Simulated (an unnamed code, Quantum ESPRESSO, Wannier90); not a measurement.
# straight Mo chain, spacing 2.25 Å: Wannier functions and conductance, part 4 of 6

Wanted: localised orbitals and the quantum conductance of this wire: straight Mo chain, spacing 2.25 Å.

Quantum ESPRESSO 7.5 and Wannier90 3.1.0; plane-wave DFT, PBE, GBRV ultrasoft pseudopotentials; cross-check by the unnamed code with PAW datasets.

So far. Step 2 (SCF with pw.x): The run needed 11 iterations to bring the estimated error under 1e-07 Ry. Step 6 (Wannier functions and transport, with dis_win_max − E_F …): The outer window must hold at least num_wann states at every k: widen it, with enough bands computed to fill it.

## 9. Wannier functions and transport

Level of this step: maximally localised Wannier functions and ballistic conductance; plane-wave DFT, PBE, GBRV ultrasoft pseudopotentials (Wannier90).

After disentangling and localising, transport_mode = bulk builds principal layers from hoppings within dist_cutoff and counts open channels.

wan.win

```
num_wann = 9
num_bands = 36
num_iter = 200
num_print_cycles = 20
conv_tol = 1e-8
conv_window = 5
guiding_centres = true
dis_num_iter = 1500
dis_conv_tol = 1e-8
dis_win_min = -12.7512
dis_win_max = 18.2488
dis_froz_max = -0.2512
search_shells = 120
fermi_energy = -1.7512

transport = true
transport_mode = bulk
one_dim_axis = z
dist_cutoff = 17.9
dist_cutoff_mode = one_dim
tran_win_min = -4.0
tran_win_max = 2.0
tran_energy_step = 0.02

bands_plot = true
bands_num_points = 96
begin kpoint_path
G 0.0 0.0 0.0 Z 0.0 0.0 0.5
end kpoint_path

begin projections
Mo:s;p;d
end projections

begin unit_cell_cart
ang
  8.0000000000 0.0000000000 0.0000000000
  0.0000000000 8.0000000000 0.0000000000
  0.0000000000 0.0000000000 2.2500000000
end unit_cell_cart

begin atoms_frac
  Mo 0.0000000000 0.0000000000 0.0000000000
end atoms_frac

mp_grid = 1 1 16
begin kpoints
  0.0 0.0 0.0000000000
  0.0 0.0 0.0625000000
  0.0 0.0 0.1250000000
  0.0 0.0 0.1875000000
  0.0 0.0 0.2500000000
  0.0 0.0 0.3125000000
  0.0 0.0 0.3750000000
  0.0 0.0 0.4375000000
  0.0 0.0 0.5000000000
  0.0 0.0 0.5625000000
  0.0 0.0 0.6250000000
  0.0 0.0 0.6875000000
  0.0 0.0 0.7500000000
  0.0 0.0 0.8125000000
  0.0 0.0 0.8750000000
  0.0 0.0 0.9375000000
end kpoints
```

The run is started by

```bash
$ OMP_NUM_THREADS=1 wannier90.x wan > wan.run.log
```

Log:

```text
[banner, memory and clock lines left out]
+---------------------------------------------------+
             |                                                   |
             |                   WANNIER90                       |
             |                                                   |
             +---------------------------------------------------+
             |                                                   |
             |        Welcome to the Maximally-Localized         |
             |        Generalized Wannier Functions code         |
             |                             |
             |                                                   |
             |                                                   |
             |  Wannier90 Developer Group:                       |
             |    Giovanni Pizzi    (EPFL)                       |
             |    Valerio Vitale    (Cambridge)                  |
             |    David Vanderbilt  (Rutgers University)         |
             |    Nicola Marzari    (EPFL)                       |
             |    Ivo Souza         (Universidad del Pais Vasco) |
             |    Arash A. Mostofi  (Imperial College London)    |
             |    Jonathan R. Yates (University of Oxford)       |
             |                                                   |
             |  For the full list of Wannier90 3.x authors,      |
             |  please check the code documentation and the      |
             |  README on the GitHub page of the code            |
             |                                                   |
             |                                                   |
             |                                                   |
             |  [ref] "Wannier90 as a community code:            |
             |        new features and applications",            |
             |        165902 (2020).                             |
             |            |
             |                                                   |
             |  in any publications arising from the use of      |
             |                                                   |
             |  [ref] "Maximally Localized Generalised Wannier   |
             |         Functions for Composite Energy Bands"     |
             |         N. Marzari and D. Vanderbilt              |
             |         Phys. Rev. B 56 12847 (1997)              |
             |                                                   |
             |  [ref] "Maximally Localized Wannier Functions     |
             |         for Entangled Energy Bands"               |
             |         I. Souza, N. Marzari and D. Vanderbilt    |
             |         Phys. Rev. B 65 035109 (2001)             |
             |                                                   |
             |                                                   |
             | Copyright (c) 1996-2020                           |
             |        The Wannier90 Developer Group and          |
             |        individual contributors                    |
             |                                                   |
             |      Release: 3.1.0        5th March    2020      |
             |                                                   |
             | This program is free software; you can            |
             | redistribute it and/or modify it under the terms  |
             | of the GNU General Public License as published by |
             | the Free Software Foundation; either version 2 of |
             | the License, or (at your option) any later version|
             |                                                   |
             | This program is distributed in the hope that it   |
             | will be useful, but WITHOUT ANY WARRANTY; without |
             | even the implied warranty of MERCHANTABILITY or   |
             | FITNESS FOR A PARTICULAR PURPOSE. See the GNU     |
             | General Public License for more details.          |
             |                                                   |
             | You should have received a copy of the GNU General|
             | Public License along with this program; if not,   |
             | write to the Free Software Foundation, Inc.,      |
             | 675 Mass Ave, Cambridge, MA 02139, USA.           |
             |                                                   |
             +---------------------------------------------------+
             +---------------------------------------------------+

 ******************************************************************************
 * -> Using CODATA 2006 constant values                                       *
 *    (                      *
 * -> Using Bohr value from CODATA                                            *
 ******************************************************************************

 Running in serial (with parallel executable)

                                    ------
                                    SYSTEM
                                    ------

                              Lattice Vectors (Ang)
                    a_1     8.000000   0.000000   0.000000
                    a_2     0.000000   8.000000   0.000000
                    a_3     0.000000   0.000000   2.250000

                   Unit Cell Volume:     144.00000  (Ang^3)

                        Reciprocal-Space Vectors (Ang^-1)
                    b_1     0.785398   0.000000   0.000000
                    b_2     0.000000   0.785398   0.000000
                    b_3     0.000000   0.000000   2.792527

 *----------------------------------------------------------------------------*
 |   Site       Fractional Coordinate          Cartesian Coordinate (Ang)     |
 +----------------------------------------------------------------------------+
 | Mo   1   0.00000   0.00000   0.00000   |    0.00000   0.00000   0.00000    |
 *----------------------------------------------------------------------------*
                                ------------
                                K-POINT GRID
                                ------------

             Grid size =  1 x  1 x 16      Total points =   16

 *---------------------------------- MAIN ------------------------------------*
 |  Number of Wannier Functions               :                 9             |
 |  Number of Objective Wannier Functions     :                 9             |
 |  Number of input Bloch states              :                36             |
 |  Output verbosity (1=low, 5=high)          :                 1             |
[...]
Sum of centres and spreads ( -0.518744,  0.194122,  3.389463 )    13.69230836

     40    -0.753E-02     0.2470601327       13.6923083606       6.66  <-- CONV
        O_D=      0.0336644 O_OD=      2.7470939 O_TOT=     13.6923084 <-- SPRD
 Delta: O_D=  0.1357421E-02 O_OD= -0.8888066E-02 O_TOT= -0.7530645E-02 <-- DLTA
 Cycle:     60
[...]
Sum of centres and spreads ( -0.516485,  0.131221,  3.389243 )    13.46625984

     60    -0.406E-02     0.2063257918       13.4662598379       6.69  <-- CONV
        O_D=      0.0636734 O_OD=      2.4910364 O_TOT=     13.4662598 <-- SPRD
 Delta: O_D=  0.8466170E-03 O_OD= -0.4909686E-02 O_TOT= -0.4063069E-02 <-- DLTA
 Cycle:     80
[...]
Sum of centres and spreads ( -0.517051,  0.102995,  3.389397 )    13.44206423

     80    -0.472E-03     0.0638118133       13.4420642252       6.73  <-- CONV
        O_D=      0.0606686 O_OD=      2.4698456 O_TOT=     13.4420642 <-- SPRD
 Delta: O_D=  0.1546387E-04 O_OD= -0.4870681E-03 O_TOT= -0.4716042E-03 <-- DLTA
 Cycle:    100
[...]
Sum of centres and spreads ( -0.518087,  0.092555,  3.389398 )    13.43147270

    100    -0.459E-03     0.0618522761       13.4314726971       6.76  <-- CONV
        O_D=      0.0569399 O_OD=      2.4629828 O_TOT=     13.4314727 <-- SPRD
 Delta: O_D= -0.2119556E-03 O_OD= -0.2466102E-03 O_TOT= -0.4585658E-03 <-- DLTA

 Writing checkpoint file wan.chk... done

 Cycle:    120
[...]
Sum of centres and spreads ( -0.519044,  0.080831,  3.389299 )    13.41527796

    120    -0.120E-02     0.1033723340       13.4152779574       6.79  <-- CONV
        O_D=      0.0526398 O_OD=      2.4510882 O_TOT=     13.4152780 <-- SPRD
 Delta: O_D= -0.3468543E-03 O_OD= -0.8544132E-03 O_TOT= -0.1201268E-02 <-- DLTA
 Cycle:    140
[...]
Sum of centres and spreads ( -0.520615,  0.066259,  3.389412 )    13.39062097

    140    -0.138E-02     0.1066149026       13.3906209743       6.83  <-- CONV
        O_D=      0.0465126 O_OD=      2.4325583 O_TOT=     13.3906210 <-- SPRD
 Delta: O_D= -0.5157944E-05 O_OD= -0.1376261E-02 O_TOT= -0.1381419E-02 <-- DLTA
 Cycle:    160
[...]
Sum of centres and spreads ( -0.522410,  0.043951,  3.389406 )    13.35889118

    160    -0.131E-02     0.1059598197       13.3588911771       6.86  <-- CONV
        O_D=      0.0398798 O_OD=      2.4074614 O_TOT=     13.3588912 <-- SPRD
 Delta: O_D= -0.1905775E-03 O_OD= -0.1123603E-02 O_TOT= -0.1314181E-02 <-- DLTA
 Cycle:    180
[...]
Sum of centres and spreads ( -0.523777,  0.017510,  3.389271 )    13.32950770

    180    -0.140E-02     0.1158659825       13.3295077009       6.89  <-- CONV
        O_D=      0.0350404 O_OD=      2.3829173 O_TOT=     13.3295077 <-- SPRD
 Delta: O_D= -0.1893348E-03 O_OD= -0.1213977E-02 O_TOT= -0.1403312E-02 <-- DLTA
 Cycle:    200
[...]
Sum of centres and spreads ( -0.524512, -0.001920,  3.389393 )    13.30912827

    200    -0.761E-03     0.0780263072       13.3091282740       6.93  <-- CONV
        O_D=      0.0325144 O_OD=      2.3650639 O_TOT=     13.3091283 <-- SPRD
 Delta: O_D=  0.2231886E-04 O_OD= -0.7832304E-03 O_TOT= -0.7609115E-03 <-- DLTA

 Writing checkpoint file wan.chk... done

 Final State
[...]
WF centre and spread    2  ( -0.183371, -0.258470,  3.380712 )     2.10326039
  WF centre and spread    3  (  1.540482,  0.008845,  0.004759 )     1.80383341
  WF centre and spread    4  ( -0.048494,  1.045607, -0.005044 )     1.73528799
  WF centre and spread    5  ( -0.045641, -0.008664, -0.000255 )     1.02416059
  WF centre and spread    6  (  0.030222, -0.001146, -0.000896 )     1.05043344
  WF centre and spread    7  ( -0.001431,  0.056245,  0.001226 )     1.06196099
  WF centre and spread    8  (  0.038431, -0.733194,  0.000619 )     1.52401134
  WF centre and spread    9  (  0.006086,  0.034728, -0.000013 )     1.15157804
  Sum of centres and spreads ( -0.524512, -0.001920,  3.389393 )    13.30912827

         Spreads (Ang^2)       Omega I      =    10.911550007
        ================       Omega D      =     0.032514382
                               Omega OD     =     2.365063885
    Final Spread (Ang^2)       Omega Total  =    13.309128274

 Writing checkpoint file wan.chk... done

 *---------------------------------------------------------------------------*
 |                               PLOTTING                                    |
 *---------------------------------------------------------------------------*

 Translated centres
    translation centre in fractional coordinate:  0.000000  0.000000  0.000000
  WF centre     1  ( -1.860797, -0.145871,  0.008285 )
  WF centre     2  ( -0.183371, -0.258470, -1.119288 )
  WF centre     3  (  1.540482,  0.008845,  0.004759 )
  WF centre     4  ( -0.048494,  1.045607, -0.005044 )
  WF centre     5  ( -0.045641, -0.008664, -0.000255 )
  WF centre     6  (  0.030222, -0.001146, -0.000896 )
  WF centre     7  ( -0.001431,  0.056245,  0.001226 )
  WF centre     8  (  0.038431, -0.733194,  0.000619 )
  WF centre     9  (  0.006086,  0.034728, -0.000013 )

 Calculating interpolated band-structure

 *---------------------------------------------------------------------------*
 |                              TRANSPORT                                    |
 *---------------------------------------------------------------------------*

 Calculation of Quantum Conductance and DoS: bulk mode

 Maximum imaginary part of the real-space Hamiltonian:     0.039518

     Maximum real part of the real-space Hamiltonian at each lattice point
            Lattice point R           Max |H_ij(R)|
                  -9                     0.000000
                  -8                     0.001917
                  -7                     0.008978
                  -6                     0.007498
                  -5                     0.013109
                  -4                     0.020729
                  -3                     0.068206
                  -2                     0.343287
                  -1                     1.994218
                   0                     4.480957
                   1                     1.994218
                   2                     0.343287
                   3                     0.068206
                   4                     0.020729
                   5                     0.013109
                   6                     0.007498
                   7                     0.008978
                   8                     0.001917
                   9                     0.000000

 Number of unit cells inside the principal layer:     8
 Number of Wannier Functions inside the principal layer:    72

 Calculating quantum conductance and density of states... done

 All done: wannier90 exiting
[key lines of the parts left out:]
|  Fermi energy (eV)                         :            -1.751             |
```

This step gave:

```
lead channels at the Fermi level, one spin                                        : 6.000
total spread                                                                      : 13.31 Å²
gauge-invariant spread                                                            : 10.91 Å²
largest misfit to plane-wave levels between mesh points, inside the frozen window : 0.01700 eV
```

Per spin. The quantum conductance of the perfect wire, open channels by energy, zero at the Fermi level:

energy (eV), quantum conductance of the perfect wire, open channels and a bar from the least value:
```
   -4.000       1.00 
   -3.800       1.00 
   -3.600       1.00 
   -3.400       1.00 
   -3.200       3.00 ############
   -3.000       3.00 ############
   -2.800       3.00 ############
   -2.600       3.00 ############
   -2.400       3.00 ############
   -2.200       3.00 ############
   -2.000       3.00 ############
   -1.800       3.00 ############
   -1.600       3.00 ############
   -1.400       4.00 ##################
   -1.200       4.00 ##################
   -1.020       4.00 ##################
   -0.800       6.00 ##############################
   -0.600       6.00 ##############################
   -0.400       6.00 ##############################
   -0.200       6.00 ##############################
    0.000       6.00 ##############################
    0.200       6.00 ##############################
    0.400       6.00 ##############################
    0.600       6.00 ##############################
    0.800       6.00 ##############################
    1.000       6.00 ##############################
    1.200       6.00 ##############################
    1.400       6.00 ##############################
    1.600       4.00 ##################
    1.800       4.00 ##################
    2.000       4.00 ##################
```

Wannier functions:

```
no.      x (Å)      y (Å)      z (Å)  spread (Å²)
  1     -1.861    -0.1459   0.008285        1.855
  2    -0.1834    -0.2585      3.381        2.103
  3       1.54   0.008845   0.004759        1.804
  4   -0.04849      1.046  -0.005044        1.735
  5   -0.04564  -0.008664   -2.55e-4        1.024
  6    0.03022  -0.001146   -8.96e-4         1.05
  7  -0.001431    0.05625   0.001226        1.062
  8    0.03843    -0.7332    6.19e-4        1.524
  9   0.006086    0.03473   -1.30e-5        1.152
```

Electronic bands along the path, in eV, zero at the Fermi level; # counts the bands kept:

```
  point     #1     #2     #3     #4    #5    #6
      Γ  -4.20  -1.40  -0.82  -0.81  2.41  2.59
halfway  -0.74  -0.74   0.02   0.16  0.17  1.30
      Z  -3.30  -3.30   1.41   1.41  3.22  7.60
```

The electronic bands as a text plot (rows in eV, shown from -4.2 to 8.0 only):

```
    7.7 |                                  *****             ****
    7.2 |                               *****            ****
    6.7 |                           ******            ***
    6.2 |                       *******             **
    5.7 |                  *********              **
    5.2 |       ***************                 **
    4.7 |***************                       *
    4.2 |                                    **
    3.7 |                                   *
    3.2 |                                 **               ******
    2.7 |*****                           *             ****
    2.2 |**********                    **          ****
    1.6 |          *****             **        ****           ***
    1.1 |               ***         *       ***  *************
    0.6 |                  ***    **    *********
    0.1 |                     ***********
   -0.4 |           ************ ***
   -0.9 |******************   ***   ****
   -1.4 |***********        **          ***
   -1.9 |                 **               ****
   -2.4 |              ***                     *****
   -2.9 |           ***                             *******
   -3.4 |        ***                                       ******
   -3.9 |********
         Γ                                                      Z
```

Bands and channels are those of the Wannier model: bands that were not projected, and all outside the frozen window, are missing or only approximate.

Disentanglement stopped at its cap on iterations, so these spreads are not final.

At least 2 of the functions sit far from every atom, off the bonds: the outer window has let in states of the vacuum, so the basis is not the atomic one that was projected.

## 10. Neighbour list from wannier90 -pp, with dis_win_max − E_F = 14.0

How much does a setting matter? One run is repeated with a change.

wan_w.win, as its differences from the input of step 9:

```diff
@@ -10,3 +10,3 @@
 dis_win_min = -12.7512
-dis_win_max = 18.2488
+dis_win_max = 12.2488
 dis_froz_max = -0.2512
```

The run is started by

```bash
$ OMP_NUM_THREADS=1 wannier90.x -pp wan_w > wan_w.pp.log
```

## 11. Overlaps and projections

The follow-up step for that run.

wan_w.p2w.in

```
&inputpp
  prefix = 'nscf'
  outdir = './out'
  seedname = 'wan_w'
  write_mmn = .true.
  write_amn = .true.
  write_unk = .false.
/
```

The run is started by

```bash
$ OMP_NUM_THREADS=1 mpirun -n 4 pw2wannier90.x -in wan_w.p2w.in > wan_w.p2w.out
```

(Part 4 of 6 ends here.)

[Logs are printed without paths, hosts, clocks, repeated set-up lines and the standing remarks that a program may print on its own settings, such as how far it seeks lower states.]

[Hosts, paths, dates, database ids (printed as entryN), source tags and the programs' standing remarks are cut or masked in the printed files.]

[Maps of the electrostatic potential energy from the unnamed code leave out the sawtooth potential of an applied field or a dipole correction, so their vacuum need not be flat; planar profiles and work functions include it.]
